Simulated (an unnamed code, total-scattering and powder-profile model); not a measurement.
# ZnGa₂Se₃S: G(r) from the structure

Space group R3m (no. 160), a = 3.8220 Å, c = 37.8017 Å.

```
site  atom    x    y       z
  3a    Se    0    0  0.2938
  3a    Se  2/3  1/3  0.0339
  3a    Se    0    0  0.1253
  3a    Ga    0    0  0.2307
  3a    Ga    0    0  0.0003
  3a    Zn  2/3  1/3  0.1035
  3a     S  2/3  1/3  0.2078
```

A made-up structure: cell and coordinates come from a r2SCAN relaxation of a made-up starting structure.

G(r) = 4πr[ρ(r) − ρ₀] is calculated in real space: each pair gives a Gaussian of variance (Ui + Uj)(1 − δ₂/r² + Qbroad²r²) and weight bi bj/⟨b⟩², damped by exp(−(Qdamp r)²/2) and cut at Qmax. Settings: X-ray weights (bi = Z), Uiso Se 0.0088, Ga 0.0067, Zn 0.0068, S 0.0085 Å², Qmax 30 Å⁻¹, Qdamp 0.06 Å⁻¹, Qbroad 0.01 Å⁻¹, δ₂ 2.5 Å², r up to 20.0 Å.

Predict G(r) up to 20 Å.

| maximum (Å) | G (Å⁻²) | heaviest pairs near it |
| --- | --- | --- |
| 2.39 | 2.3 | Se–Zn 2.355 Å, 1 per Se on average; Ga–S 2.370 Å, 1.5 per Ga on average; Se–Ga 2.384 Å, 0.3 per Se on average |
| 3.83 | 4.6 | Se–Se 3.822 Å, 6 per Se on average; Ga–Ga 3.822 Å, 6 per Ga on average; Zn–Zn 3.822 Å, 6 per Zn on average |

Weights bi bj/⟨b⟩² an atom pair: Se–Se 1.28, Se–Ga 1.17, Se–Zn 1.13, Se–S 0.60, Ga–Ga 1.07, Ga–Zn 1.03, Ga–S 0.55, Zn–Zn 1.00, Zn–S 0.53, S–S 0.28.

Further pairs under 3.3 Å, not among the heaviest above: Se–Ga 2.546 Å, 1 per Se; Se–Zn 2.631 Å, 0.3 per Se; Se–Ga 2.671 Å, 1 per Se.

Maxima of clear prominence from the shortest distance on, r in Å (G in Å⁻²): 2.39 (2.3), 3.83 (4.6), 4.54 (3.3), 5.53 (0.3), 5.95 (2.2), 6.61 (2.4), 7.01 (0.2), 7.65 (2.0), 8.06 (1.9), 8.90 (0.1), 9.62 (1.0), 10.12 (2.8), 10.92 (0.7), 11.69 (1.1), 12.27 (0.2), 12.80 (-0.2), 13.33 (1.9), 13.87 (3.3), 14.50 (-0.4), 14.93 (0.3), 15.36 (1.0), 15.88 (1.4), 16.28 (-0.5), 16.72 (0.9), 17.62 (2.7), 18.37 (0.0), 19.18 (1.1).

```text
 0.90  -0.50   1.05  -0.58   1.20  -0.66   1.35  -0.75
 1.50  -0.82   1.65  -0.90   1.80  -0.99   1.95  -1.08
 2.10  -1.08   2.25   0.30   2.40   2.24   2.55   1.68
 2.70   0.79   2.85  -1.18   3.00  -1.62   3.15  -1.71
 3.30  -1.66   3.45  -1.09   3.60  -0.10   3.75   3.36
 3.90   3.65   4.05   0.02   4.20  -1.37   4.35  -0.20
 4.50   3.04   4.65   1.98   4.80  -1.10   4.95  -2.38
 5.10  -2.10   5.25  -1.26   5.40  -0.39   5.55   0.24
 5.70  -0.50   5.85   1.25   6.00   2.00   6.15  -0.52
 6.30  -1.87   6.45   0.06   6.60   2.33   6.75   0.82
 6.90  -0.28   7.05   0.10   7.20  -1.84   7.35  -2.15
 7.50   0.17   7.65   2.03   7.80   0.61   7.95   0.99
 8.10   1.67   8.25  -1.01   8.40  -1.45   8.55  -0.33
 8.70  -0.43   8.85  -0.05   9.00  -0.51   9.15  -1.58
 9.30  -0.86   9.45   0.20   9.60   0.96   9.75   0.26
 9.90  -0.50  10.05   2.17  10.20   2.27  10.35   0.88
10.50  -1.16  10.65  -2.35  10.80  -0.19  10.95   0.69
11.10   0.07  11.25  -0.99  11.40  -0.66  11.55   0.58
11.70   1.10  11.85   0.17  12.00  -0.14  12.15   0.07
12.30   0.15  12.45  -0.99  12.60  -1.46  12.75  -0.36
12.90  -0.74  13.05  -1.44  13.20   0.56  13.35   1.86
13.50   0.18  13.65  -0.05  13.80   2.80  13.95   2.73
14.10  -0.30  14.25  -1.66  14.40  -0.77  14.55  -0.52
14.70  -1.05  14.85  -0.09  15.00   0.04  15.15  -0.25
15.30   0.82  15.45   0.63  15.60  -0.93  15.75  -0.06
15.90   1.35  16.05  -0.35  16.20  -0.73  16.35  -0.73
16.50  -1.05  16.65   0.55  16.80   0.41  16.95  -0.99
17.10  -0.14  17.25   0.40
```
(pairs of r in Å and G in Å⁻²)

The run (unnamed code, cell relaxation, r2SCAN, ZnGa2Se3S, 7 atoms, k-mesh 8×8×8, cutoff 500 eV) took 3.4 min on 4 threads of Arm Neoverse V1, shared host.

[Logs are printed without paths, hosts, clocks, repeated set-up lines and the standing remarks that a program may print on its own settings, such as how far it seeks lower states.]

[A formula made up here can match a known compound.]
